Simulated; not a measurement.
Computed results, one entry a study.

Hybrid functionals on random alloy of the monoclinic HfO2-TiO2 line, x = 0.3125 (96 atoms). The cell holds 96 atoms: 22 Hf, 64 O and 10 Ti. Cell: a = 10.119 Å, b = 10.218 Å, c = 10.473 Å, α = 90.0°, β = 99.6°, γ = 90.0°. It derives from HfO2 (monoclinic HfO2-TiO2) and TiO2, repeated 2×2×2. monoclinic HfO2-TiO2: 96 atoms, 10 of 32 Hf sites given to Ti at random, cell and internal coordinates interpolated linearly between the end members (Vegard's rule); not relaxed, displaced by a Gaussian of 0.02 A. Lattice constants are starting values near those of PBE. The calculation used Kohn-Sham DFT, PBE, PAW (set soft_2), plane waves (and 4 further levels or steps), with cutoff 420 eV, 1×1×1 k-mesh, Fermi-Dirac occupations, smearing width 0.025 eV, threads 4, repeats 1×1×1, PAW set soft 2 in one of its runs. The free energy per atom is -4243.0802 eV/atom and the density is 8.444 g/cm³. The pressure is 4.209 GPa, the r.m.s. force component is 0.7323 eV/Å and the spacing of highest filled and lowest empty level is 2.175 eV. The wall time of the 5 DFT runs is 11 min. It took 6 runs, 11 min in all on 4 threads of AMD EPYC 7B13 (Zen 3), shared host (the runs of this entry). In order of size, the gap is 2.10 eV (LDA), 2.15 eV (PBEsol), 2.17 eV (PBE), 2.49 eV (r2SCAN) and 3.66 eV (HSE06). Among the changes of functional, dispersion, potentials or spin set against this reference, functional HSE06 moves the forces most, by 109 meV/Å r.m.s. (15 %). One k-point samples the zone, so gaps and level spacings can miss the band edges. The geometry was built by rule, was displaced at random and isn't relaxed at this level: its force components are 0.73 eV/Å r.m.s. The host structure and its lattice constant were typed by rule, without a check against the phase diagram. No spin–orbit coupling is included, so levels derived from the heavy atoms are approximate.

[Hosts, paths, dates, database ids (printed as entryN), source tags and the programs' standing remarks are cut or masked in the printed files.]
